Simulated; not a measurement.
# MoS2 (layered bulk) (P6_3/mmc): band gap by G0W0 on PBEsol, part 2 of 3

Aim: the quasiparticle gap of MoS2 (layered bulk) (P6_3/mmc), starting from PBEsol.

PBEsol, then G0W0 on it, plane waves, PAW. Known limits of the many-body steps: finite bands, screening cutoff and k mesh; no spin-orbit coupling in G0W0.

So far. Step 2 (Relaxation): The program's warnings for this run: band table not solved further. The relaxed cell has a = 3.109, c = 11.711 Å (conventional setting).

### Step 3. The PBEsol band structure

Levels along a band path and on the mesh show where this functional puts the band edges.

This step: DFT, PBEsol, plane waves, PAW; PAW set soft_1.

input.yaml reads:

```yaml
crystal:
  lattice:
    - [3.1090582659, 0.0, 0.0]
    - [-1.5545291329, 2.6925234401, 0.0]
    - [0.0, 0.0, 11.7111663891]
  atoms:
    - { symbol: Mo, position: [0.3333333333, 0.6666666667, 0.25] }
    - { symbol: S, position: [0.6666666667, 0.3333333333, 0.3834849812] }
    - { symbol: S, position: [0.6666666667, 0.3333333333, 0.1165150188] }
    - { symbol: Mo, position: [0.6666666667, 0.3333333333, 0.75] }
    - { symbol: S, position: [0.3333333333, 0.6666666667, 0.8834849812] }
    - { symbol: S, position: [0.3333333333, 0.6666666667, 0.6165150188] }
kpoints:
  mp_grid: { grid: [12, 12, 2] }
  band_path:
    path:
      - [[0.0, 0.0, 0.0], [0.5, 0.0, 0.0], [0.33333333, 0.33333333, 0.0], [0.0, 0.0, 0.0], [0.0, 0.0, 0.5], [0.5, 0.0, 0.5], [0.33333333, 0.33333333, 0.5], [0.0, 0.0, 0.5]]
      - [[0.5, 0.0, 0.5], [0.5, 0.0, 0.0]]
      - [[0.33333333, 0.33333333, 0.5], [0.33333333, 0.33333333, 0.0]]
    npoints: 10
hamiltonian:
  xc: pbesol
  pseudopotentials: { kind: paw, paw: { folder: soft_1 }, xc_functional: pbe }
scf:
  occupations: { method: fermi_dirac, width: 0.02 }
  n_extra_bands: 6
output:
  eigenvalues: true
  forces: true
  stress: true
  write_density: true
  write_potential: true
  elf: true
  volumetric_format: npy
```

Started as:

```console
> dft run input.yaml --threads 3 --pin off --max-ram 92160MiB --backend cuda --events-out ev --progress --plain --runs-dir out --devices 1 --max-vram 13GiB
```

Numbers of over 12 decimals in the logs are rounded to 6 here.

The log of the run:

```text
[...]
GPUs: using 1 of 1 available (devices: 1).
[...]
GPU FFT provider: cuFFT
GPU libraries: cuBLAS 13.8.2, cuFFT 12.4.0, cuSOLVER 12.3.4
Crystal: 6 atoms, lattice volume = 98.037 Å³
Basis set: ecut = 420 eV, 1887 PW (Γ), exchange–correlation on 48×48×160 points (8 copies of the dense FFT grid, shifted against one another)
Bands: 32, of which v1, the nominal top of the filled ones, is band 26 counted from 1 (25 counted from 0)
Symmetry: 24 space group operations
[...]
k-points: 38 of 288
[...]
GPU buffer pool allocated for 46080 grid points (all kernels)
[...]
SCF iter   1: F=—  HF=-13341.933399 eV  |F-HF|=—  |Δ(HF+E_count)|=         —  Δρ=6.13e-2  dr2=4.71e0  ethr=3.10e-3  ⟨swp⟩=9.5  Hψ=6885  notcnv=0
[...]
SCF iter   8: F=-13340.307183 eV  HF=-13340.307183 eV  |F-HF|=5.84e-10  |Δ(HF+E_count)|=   2.21e-7  Δρ=2.51e-6  dr2=7.62e-9  ethr=1.92e-10  ⟨swp⟩=14.3  Hψ=10006  notcnv=0
SCF 1 converged in 8 iterations: F = -13340.307183 eV  dr2 = 7.62e-9
[...]
NSCF: frozen V_eff on 93 k-points
SCF converged after 8 iterations
Free energy (F): -13340.307183 eV
[...]
Internal energy: -13340.307183 eV  (E = F + TS)
E sigma→0 (E₀):  -13340.307183 eV
Entropy (-TS):   -0.000000 eV (-0.000 meV/atom)
Fermi energy:    12.742162 eV
[...]
--- Forces (eV/Å), atoms counted from 1 ---
  atom   1  Mo     0.00000000    -0.00000000     0.00000000
  atom   2  S      0.00000000    -0.00000000    -0.01519062
  atom   3  S      0.00000000    -0.00000000     0.01519062
  atom   4  Mo    -0.00000000     0.00000000     0.00000000
  atom   5  S     -0.00000000     0.00000000    -0.01519062
  atom   6  S     -0.00000000     0.00000000     0.01519062
  max |Σ_I F_I| component: 1.97e-17 eV/Å
--- Stress (GPa, compression-positive) ---
        4.033812       0.000000       0.000000
        0.000000       4.033812       0.000000
        0.000000       0.000000       4.186273
  P = ⅓ Tr σ = 4.0846 GPa (40.846 kbar)
--- Band table (eV; the first three rows and the last of 38) ---
  k-point 0: bands = [... 22 lower, 10.2263, 10.8889, 11.5243, 12.4876, 14.5216, 14.5216, 14.5705, 14.5705, ... 2 higher]
  k-point 1: bands = [... 22 lower, 10.1803, 10.1803, 12.2274, 12.2274, 14.5180, 14.5180, 14.5180, 14.5180, ... 2 higher]
  k-point 2: bands = [... 22 lower, 10.2764, 10.9188, 11.5923, 12.2065, 14.4152, 14.4545, 14.4816, 14.5266, ... 2 higher]
  k-point 37: bands = [... 22 lower, 9.3198, 9.3198, 11.5586, 11.5586, 13.5356, 13.5356, 14.4728, 14.4728, ... 2 higher]
```

Elapsed: 7.2 s, on 1 × NVIDIA H100 80GB HBM3 (shared by 6 runs) with 3 threads of AMD EPYC 7R13 (Zen 3), shared host; peak memory 0.97 GiB.

Reading the cycles: dr2 is the Hartree energy of the density residual (eV), the measure of convergence; HF is the Harris–Foulkes estimate of the energy, which meets the free energy F at convergence.

This step gave:

```yaml
pressure: 4.085 GPa
filled_bands: 26
gap: 0.5451 eV
valence_top_at: Γ
conduction_bottom_at: k = (0.167, 0.167, 0.000)
least_direct_gap: 1.793 eV
```

Over mesh and path the gap is 0.545 eV, from k = Γ to k = (0.167, 0.167, 0.000). The least direct gap found is 1.793 eV, at k = (0.333, 0.333, 0.000). The pressure in this cell is 4 GPa; the cell is kept.

Electronic bands along the path, in eV, zero at the top of the highest nominally filled band:

| point | band 23 | band 24 | band 25 | band 26 | band 27 | band 28 | band 29 | band 30 |
| --- | --- | --- | --- | --- | --- | --- | --- | --- |
| Γ | -2.26 | -1.60 | -0.96 | 0.00 | 2.03 | 2.03 | 2.08 | 2.08 |
| halfway | -2.52 | -1.86 | -1.72 | -1.65 | 1.01 | 1.42 | 1.81 | 1.98 |
| M | -1.93 | -1.73 | -1.55 | -1.52 | 1.60 | 1.68 | 1.90 | 2.35 |
| halfway | -3.06 | -2.44 | -1.38 | -1.05 | 1.40 | 1.59 | 1.97 | 2.23 |
| K | -2.80 | -2.80 | -1.05 | -0.75 | 1.04 | 1.04 | 1.28 | 2.77 |
| halfway | -1.94 | -1.81 | -1.73 | -1.71 | 0.55 | 1.61 | 1.62 | 1.64 |
| Γ | -2.26 | -1.60 | -0.96 | 0.00 | 2.03 | 2.03 | 2.08 | 2.08 |
| halfway | -2.27 | -2.12 | -0.62 | -0.06 | 2.03 | 2.03 | 2.05 | 2.05 |
| A | -2.31 | -2.31 | -0.26 | -0.26 | 2.03 | 2.03 | 2.03 | 2.03 |
| halfway | -2.35 | -2.35 | -1.65 | -1.65 | 1.45 | 1.45 | 1.59 | 1.59 |
| L | -1.74 | -1.74 | -1.60 | -1.60 | 1.63 | 1.63 | 2.15 | 2.15 |
| halfway | -2.87 | -2.87 | -1.20 | -1.20 | 1.50 | 1.50 | 2.23 | 2.23 |
| H | -3.17 | -3.17 | -0.93 | -0.93 | 1.05 | 1.05 | 1.99 | 1.99 |
| halfway | -1.99 | -1.99 | -1.71 | -1.71 | 1.00 | 1.00 | 1.78 | 1.78 |
| A | -2.31 | -2.31 | -0.26 | -0.26 | 2.03 | 2.03 | 2.03 | 2.03 |
| jump to L | -1.74 | -1.74 | -1.60 | -1.60 | 1.63 | 1.63 | 2.15 | 2.15 |
| halfway | -1.88 | -1.69 | -1.61 | -1.54 | 1.61 | 1.66 | 1.98 | 2.30 |
| M | -1.93 | -1.73 | -1.55 | -1.52 | 1.60 | 1.68 | 1.90 | 2.35 |
| jump to H | -3.17 | -3.17 | -0.93 | -0.93 | 1.05 | 1.05 | 1.99 | 1.99 |
| halfway | -2.94 | -2.94 | -1.02 | -0.81 | 1.05 | 1.05 | 1.48 | 2.57 |
| K | -2.80 | -2.80 | -1.05 | -0.75 | 1.04 | 1.04 | 1.28 | 2.77 |

ELF in the ac plane at fractional y = 0.333, with atoms of S and Mo within 0.2 Å of it. It is the smooth field of the valence electrons, not physical close to the nuclei.

Values, 24 rows by 16 columns, each cell a mean:
```
0.24 0.36 0.44 0.46 0.40 0.29 0.18 0.10 0.07 0.06 0.06 0.07 0.06 0.06 0.08 0.14
0.61 0.71 0.75 0.76 0.72 0.64 0.50 0.33 0.18 0.10 0.06 0.06 0.07 0.13 0.25 0.44
0.71 0.76 0.77 0.76 0.76 0.72 0.63 0.49 0.33 0.22 0.17 0.16 0.18 0.27 0.43 0.60
0.61 0.69 0.72 0.72 0.70 0.64 0.52 0.37 0.27 0.24 0.24 0.24 0.23 0.24 0.32 0.47
0.28 0.39 0.48 0.49 0.42 0.31 0.25 0.31 0.46 0.58 0.64 0.65 0.61 0.50 0.35 0.25
0.22 0.21 0.28 0.30 0.23 0.20 0.34 0.59 0.71 0.67 0.52 0.49 0.63 0.72 0.65 0.42
0.21 0.25 0.33 0.35 0.27 0.21 0.29 0.49 0.66 0.69 0.64 0.62 0.68 0.68 0.56 0.34
0.41 0.53 0.60 0.60 0.56 0.45 0.33 0.27 0.31 0.41 0.48 0.49 0.43 0.34 0.26 0.29
0.69 0.74 0.75 0.75 0.74 0.70 0.61 0.46 0.32 0.23 0.20 0.19 0.21 0.26 0.40 0.57
0.69 0.75 0.77 0.77 0.76 0.71 0.60 0.45 0.29 0.17 0.13 0.12 0.14 0.22 0.38 0.57
0.50 0.63 0.70 0.70 0.65 0.54 0.38 0.23 0.12 0.06 0.04 0.04 0.05 0.08 0.16 0.32
0.11 0.16 0.22 0.23 0.19 0.13 0.10 0.10 0.15 0.21 0.26 0.27 0.23 0.17 0.11 0.09
0.23 0.09 0.05 0.04 0.07 0.18 0.38 0.59 0.74 0.83 0.87 0.87 0.85 0.78 0.65 0.45
0.62 0.31 0.11 0.09 0.22 0.52 0.76 0.86 0.86 0.80 0.73 0.72 0.77 0.85 0.87 0.81
0.72 0.45 0.21 0.17 0.35 0.64 0.80 0.81 0.62 0.24 0.05 0.04 0.13 0.51 0.79 0.82
0.61 0.36 0.19 0.17 0.29 0.53 0.73 0.80 0.75 0.55 0.35 0.32 0.47 0.70 0.81 0.77
0.28 0.19 0.16 0.16 0.18 0.25 0.38 0.52 0.61 0.64 0.63 0.63 0.64 0.63 0.56 0.43
0.22 0.31 0.37 0.39 0.34 0.27 0.21 0.20 0.23 0.25 0.26 0.26 0.26 0.24 0.20 0.19
0.21 0.25 0.29 0.30 0.27 0.24 0.23 0.28 0.35 0.39 0.40 0.40 0.40 0.37 0.30 0.23
0.41 0.23 0.15 0.14 0.20 0.35 0.54 0.68 0.74 0.71 0.64 0.63 0.69 0.74 0.72 0.60
0.69 0.43 0.22 0.19 0.35 0.62 0.79 0.81 0.67 0.33 0.12 0.09 0.23 0.57 0.80 0.81
0.70 0.41 0.18 0.14 0.32 0.62 0.80 0.83 0.71 0.43 0.24 0.22 0.34 0.63 0.81 0.82
0.49 0.21 0.07 0.06 0.15 0.39 0.66 0.82 0.89 0.91 0.91 0.91 0.91 0.90 0.85 0.73
0.12 0.06 0.05 0.06 0.06 0.10 0.19 0.34 0.50 0.63 0.70 0.71 0.66 0.55 0.40 0.23
```
Columns run along a (3.1 Å), rows up along c (11.7 Å). Atoms in or near the plane, at fractional coordinates: S at (0.67, 0.38), S at (0.67, 0.12), Mo at (0.67, 0.75).

Electrostatic potential energy in the ac plane at fractional y = 0.333, with atoms of S and Mo within 0.2 Å of it. With pseudopotentials it is smooth inside the atoms' cores, unlike the true potential.

Ten even steps from '0' (-44 eV) to '9' (16 eV), each cell a mean:
```
9999999999999999
9988899999999999
8877788999999999
8888888888778888
8899987642112357
7899885200000014
7899886310000025
8888888765444678
8877888999889999
8887889999999999
9999999999999999
9999999999999999
9999999998888999
9999998753333468
8999997422332137
8999988642222357
8877888887777888
7655677899999988
7766678889999888
8888888875545678
8999987522232247
8999998522332247
9999999876555789
9999999999999999
```
Columns run along a (3.1 Å; values clipped at the 3rd and 97th percentile), rows up along c (11.7 Å). Atoms in or near the plane, at fractional coordinates: S at (0.67, 0.38), S at (0.67, 0.12), Mo at (0.67, 0.75).

### Step 4. G0W0 on the 9×9×2 mesh

G0W0 replaces the xc potential by a self-energy built once from the orbitals of the start. Levels are corrected in the window of bands that the input names, at points of the mesh.

This step: G0W0 on PBEsol, plane waves, PAW; PAW set soft_1.

input.yaml, the sections that differ from step 3:

```yaml
kpoints:
  mp_grid: { grid: [9, 9, 2] }
scf:
  occupations: { method: fixed }
gw:
  n_empty_bands: 408
  ecut_chi: 150.0
  qp_bands: [v2, c2]
  qp_kpoints: band_edges
  screening: { model: contour_deformation }
# crystal, hamiltonian: as in step 3
# output: removed
```

The log of the run:

```text
GPUs: using 1 of 1 available (devices: 1).
[...]
GPU FFT provider: cuFFT
GPU libraries: cuBLAS 13.8.2, cuFFT 12.4.0, cuSOLVER 12.3.4
Crystal: 6 atoms, lattice volume = 98.037 Å³
Basis set: ecut = 420 eV, 1887 PW (Γ)
Bands: 32, of which v1, the nominal top of the filled ones, is band 26 counted from 1 (25 counted from 0)
Symmetry: 24 space group operations
[...]
k-points: 24 of 162
[...]
GPU buffer pool allocated for 46080 grid points (all kernels)
[...]
SCF iter   1: F=—  HF=-13341.933250 eV  |F-HF|=—  |Δ(HF+E_count)|=         —  Δρ=6.14e-2  dr2=4.73e0  ethr=3.10e-3  ⟨swp⟩=5.1  Hψ=3477  notcnv=0  defer=35
[...]
SCF iter   8: F=-13340.307116 eV  HF=-13340.307116 eV  |F-HF|=1.31e-8  |Δ(HF+E_count)|=   1.92e-6  Δρ=9.52e-6  dr2=9.78e-8  ethr=1.92e-10  ⟨swp⟩=6.2  Hψ=4142  notcnv=0
SCF 1 converged in 8 iterations: F = -13340.307116 eV  dr2 = 9.78e-8
[...]
NSCF: frozen V_eff on 24 k-points, pencils in batches of 32, up to order 128
the band table was solved once the SCF had ended and its energy, with any forces and stress, was formed, with the checks that follow a solve (3165 applications of the Hamiltonian). They found nothing against the state; the energy, forces and stress were not computed again (output.eigenvalues in the input reference)
[...]
G₀W₀ screening: q 1/24
[... further progress lines ...]
[...]
SCF converged after 8 iterations
Free energy (F): -13340.307116 eV
[...]
Internal energy: -13340.307116 eV  (E = F + TS)
E sigma→0 (E₀):  -13340.307116 eV
Fermi energy:    12.487584 eV
[...]
--- Band table (eV; the first three rows and the last of 24) ---
  k-point 0: bands = [... 22 lower, 10.2263, 10.8889, 11.5242, 12.4876, 14.5216, 14.5216, 14.5705, 14.5705, ... 2 higher]
  k-point 1: bands = [... 22 lower, 10.1803, 10.1803, 12.2274, 12.2274, 14.5181, 14.5181, 14.5181, 14.5181, ... 2 higher]
  k-point 2: bands = [... 22 lower, 10.2841, 10.9336, 11.5599, 11.9998, 14.3352, 14.3451, 14.3833, 14.4688, ... 2 higher]
  k-point 23: bands = [... 22 lower, 9.3198, 9.3198, 11.5587, 11.5587, 13.5356, 13.5356, 14.4728, 14.4728, ... 2 higher]
--- G₀W₀: contour deformation, 8 samples at zero and on the imaginary axis and 1 off it, 162 q-points, 408 empty bands' worth ---
  eigenvalues of the whole cell's RPA ε∞ on this k-mesh (on a slab, of 1 + 4πα/V) = 8.5952, 15.4854, 15.4854; static W/v taken at q = 0 is 0.077884
  gw.qp_kpoints: band_edges: 16 of 24 stored k-points solved, in 1 pass; an edge of the gap read off the rows below is read off those points alone
    valence top: of the k-points left out ik 16 came nearest to being solved in a further pass, in band 26 (counted from 1, as in the quasiparticle table): it holds the edge there only if its correction is more favourable than any solved in that band by at least 1.050 eV; those differ by 0.463 eV
    conduction bottom: of the k-points left out ik 19 came nearest to being solved in a further pass, in band 27 (counted from 1, as in the quasiparticle table): it holds the edge there only if its correction is more favourable than any solved in that band by at least 0.454 eV; those differ by 0.281 eV
    ik  band        ε_KS         Σx   Σc(E_QP)       V_xc       Z   E_QP_lin       E_QP  E_QP is
     0    25     11.5242   -18.6424     1.6742   -16.5369  0.7569    11.0904    11.0930  root
     0    26     12.4876   -19.7167     0.3234   -19.3384  0.7475    12.4327    12.4327  root
     0    27     14.5216   -13.8526    -4.3993   -18.5970  0.7474    14.8686    14.8666  root
     0    28     14.5216   -13.8526    -4.3993   -18.5970  0.7474    14.8686    14.8666  root
     1    25     12.2274   -19.4407     0.6582   -18.6561  0.7499    12.1010    12.1012  root
     1    26     12.2274   -19.4407     0.6582   -18.6561  0.7499    12.1010    12.1012  root
     1    27     14.5181   -13.7702    -4.3737   -18.4734  0.7468    14.8495    14.8476  root
     1    28     14.5181   -13.7702    -4.3737   -18.4734  0.7468    14.8495    14.8476  root
     2    25     11.5599   -18.6927     1.6590   -16.6052  0.7568    11.1290    11.1315  root
     2    26     11.9998   -19.4383     0.5775   -18.7888  0.7475    11.9278    11.9279  root
     2    27     14.3352   -13.9093    -4.3124   -18.4846  0.7389    14.5994    14.5981  root
     2    28     14.3451   -13.7974    -4.4744   -18.6472  0.7524    14.7227    14.7205  root
     3    25     11.9015   -19.3545     0.8303   -18.3857  0.7492    11.7629    11.7630  root
     3    26     11.9015   -19.3545     0.8303   -18.3857  0.7492    11.7629    11.7630  root
     3    27     14.3619   -13.8823    -4.4452   -18.6756  0.7484    14.7120    14.7100  root
     3    28     14.3619   -13.8823    -4.4452   -18.6756  0.7484    14.7120    14.7100  root
     4    25     10.9592   -18.7959     1.8246   -16.5710  0.7496    10.5564    10.5588  root
     4    26     10.9738   -19.2947     1.0903   -18.1513  0.7403    10.9207    10.9207  root
     4    27     13.5536   -13.7971    -4.1177   -18.2315  0.7513    13.8716    13.8703  root
     4    28     13.9733   -14.3213    -4.1565   -18.7983  0.7427    14.2954    14.2937  root
     6    25     10.4682   -19.6944     1.7637   -17.6939  0.7440    10.2304    10.2314  root
     6    26     10.6999   -19.1885     1.2679   -17.8660  0.7397    10.6452    10.6453  root
     6    27     13.6763   -14.3606    -4.3583   -19.1202  0.7458    14.0802    14.0776  root
     6    28     13.8491   -15.3705    -4.4120   -20.2239  0.7393    14.2939    14.2905  root
     8    25     10.8859   -19.1025     1.7108   -17.0589  0.7518    10.5516    10.5532  root
     8    26     10.9471   -18.6331     1.2266   -17.2740  0.7490    10.8143    10.8146  root
     8    27     14.0376   -16.5917    -4.7693   -21.9050  0.7300    14.5874    14.5816  root
     8    28     14.1471   -16.5491    -4.8194   -21.8995  0.7283    14.6843    14.6782  root
    10    25     11.2541   -19.3489     0.9525   -18.3277  0.7428    11.1854    11.1855  root
    10    26     11.2920   -18.8236     1.7411   -16.6702  0.7534    10.8773    10.8797  root
    10    27     13.5506   -13.6525    -3.9746   -17.9079  0.7521    13.8324    13.8314  root
    10    28     14.1102   -14.0892    -4.5567   -19.0901  0.7560    14.5574    14.5544  root
    12    25     10.6925   -19.7689     1.3111   -18.4033  0.7369    10.6380    10.6381  root
    12    26     10.7748   -19.7795     1.2389   -18.5156  0.7369    10.7498    10.7498  root
    12    27     13.1308   -13.6907    -3.9162   -17.9441  0.7563    13.4693    13.4680  root
    12    28     14.0672   -14.8734    -4.5743   -19.8713  0.7377    14.4940    14.4907  root
    13    25     10.7630   -19.7423     1.2937   -18.3921  0.7379    10.7065    10.7065  root
    13    26     10.7630   -19.7423     1.2937   -18.3921  0.7379    10.7065    10.7065  root
    13    27     13.5720   -14.0822    -4.1429   -18.5897  0.7521    13.9383    13.9365  root
    13    28     13.5720   -14.0822    -4.1429   -18.5897  0.7521    13.9383    13.9365  root
[...]
21    25     11.2833   -19.1395     0.7048   -18.4342  0.7465    11.2828    11.2828  root
    21    26     11.2833   -19.1395     0.7048   -18.4342  0.7465    11.2828    11.2828  root
    21    27     13.8542   -15.7566    -4.2644   -20.4516  0.7395    14.2882    14.2848  root
    21    28     13.8542   -15.7566    -4.2644   -20.4516  0.7395    14.2882    14.2848  root
    22    25     11.4385   -18.8996     0.4605   -18.4762  0.7480    11.4756    11.4756  root
    22    26     11.7379   -19.4805     0.3253   -19.2055  0.7477    11.7882    11.7882  root
    22    27     13.5312   -16.2024    -4.0538   -20.7101  0.7425    13.9879    13.9850  root
    22    28     13.5312   -16.2024    -4.0538   -20.7101  0.7425    13.9879    13.9850  root
    23    25     11.5587   -19.0606     0.3837   -18.7213  0.7482    11.6031    11.6031  root
    23    26     11.5587   -19.0606     0.3837   -18.7213  0.7482    11.6031    11.6031  root
    23    27     13.5356   -16.1886    -4.0524   -20.6929  0.7426    13.9904    13.9875  root
    23    28     13.5356   -16.1886    -4.0524   -20.6929  0.7426    13.9904    13.9875  root
```

Run time: 87 s. Hardware: 1 × NVIDIA H100 80GB HBM3 (shared by 6 runs) with 3 threads; peak memory 2.1 GiB.

This step gave:

```
bands summed                                    : 434
RPA ε∞ on this mesh (eigenvalues)               : 8.595, 15.49, 15.49
plane waves in the screening matrix             : 401
q-points in the mesh                            : 162
G0W0 gap over the corrected points              : 1.035 eV
k of the valence top                            : 0, 0, 0
k of the conduction bottom                      : 0.1111, 0.2222, 0
starting gap on the mesh                        : 0.6432 eV
Z at the valence top                            : 0.7475
Z at the conduction bottom                      : 0.7563
least direct G0W0 gap over the corrected points : 2.197 eV
```

Over 16 of 24 irreducible mesh points the G0W0 gap is 1.035 eV, from k = Γ to k = (0.111, 0.222, 0.000). The PBEsol gap of this run on the mesh is 0.643 eV. The two states that bound the G0W0 gap lie that far apart at the start, so the correction of the gap is 1.035 − 0.643 = +0.392 eV. The start of this run differs from the step before in mesh (12×12×2 and 9×9×2).

Labels follow the order of the start: v1 is the top filled band, c1 the lowest empty one; levels that stay degenerate share a row, the window can cut a multiplet, doubted levels are not marked in this list, bands outside the window were not corrected, and the list may be a part of the corrected levels. The levels before and after the correction (eV, zero at the valence-band top of each column):

|  | conduction bottom | valence top |
| --- | --- | --- |
| Kohn-Sham | 0.64 | 0.00 |
| G0W0 | 1.04 | 0.00 |

|  | level | occupation | energy (eV) |
| --- | --- | --- | --- |
| Kohn-Sham | Γ v2 | 2 | -0.963 |
| Kohn-Sham | Γ v1 | 2 | 0.000 |
| Kohn-Sham | Γ c1-c2 | 0 | 2.034 |
| Kohn-Sham | (0.111 0.222 0) v2 | 2 | -1.795 |
| Kohn-Sham | (0.111 0.222 0) v1 | 2 | -1.713 |
| Kohn-Sham | (0.111 0.222 0) c1 | 0 | 0.643 |
| Kohn-Sham | (0.111 0.222 0) c2 | 0 | 1.580 |
| G0W0 | Γ v2 | 2 | -1.340 |
| G0W0 | Γ v1 | 2 | 0.000 |
| G0W0 | Γ c1-c2 | 0 | 2.434 |
| G0W0 | (0.111 0.222 0) v2 | 2 | -1.795 |
| G0W0 | (0.111 0.222 0) v1 | 2 | -1.683 |
| G0W0 | (0.111 0.222 0) c1 | 0 | 1.035 |
| G0W0 | (0.111 0.222 0) c2 | 0 | 2.058 |

The parts of the quasiparticle energy for the two states that bound the G0W0 gap, in eV on the run's own scale (QP = start + Σx + Σc − Vxc, with Σc at the quasiparticle energy):

| edge | k | band | start | Σx | Σc | Vxc | Z | QP |
| --- | --- | --- | --- | --- | --- | --- | --- | --- |
| valence top | Γ | 26 | 12.488 | −19.717 | 0.323 | −19.338 | 0.748 | 12.433 |
| conduction bottom | (0.111, 0.222, 0.000) | 27 | 13.131 | −13.691 | −3.916 | −17.944 | 0.756 | 13.468 |

(Continued in part 3 of 3.)

[Paths, hosts, dates, memory and timing lines, banners, echoed tables and standing remarks are left out of the program output.]

[Logs are printed without paths, hosts, clocks, repeated set-up lines and the standing remarks that a program may print on its own settings, such as how far it seeks lower states.]

[Runs of the session that timed out or met a known fault of the program may be left out.]

[Cells called generated may have been cut or substituted from an entry of the Crystallography Open Database or the Materials Project.]

[Hosts, paths, dates, database ids (printed as entryN), source tags and the programs' standing remarks are cut or masked in the printed files.]

[Where an RPA ε∞ is given, it is that of the G0W0 mesh and is not shown converged in it. Names of k-points follow the symmetry that the program found, which can be lower than the space group named. Band edges on a path are those of the sampled points; other points can move an edge, and change direct to indirect where valleys lie close.]

[Hybrid gaps are those of their k-mesh and are not shown converged in it.]
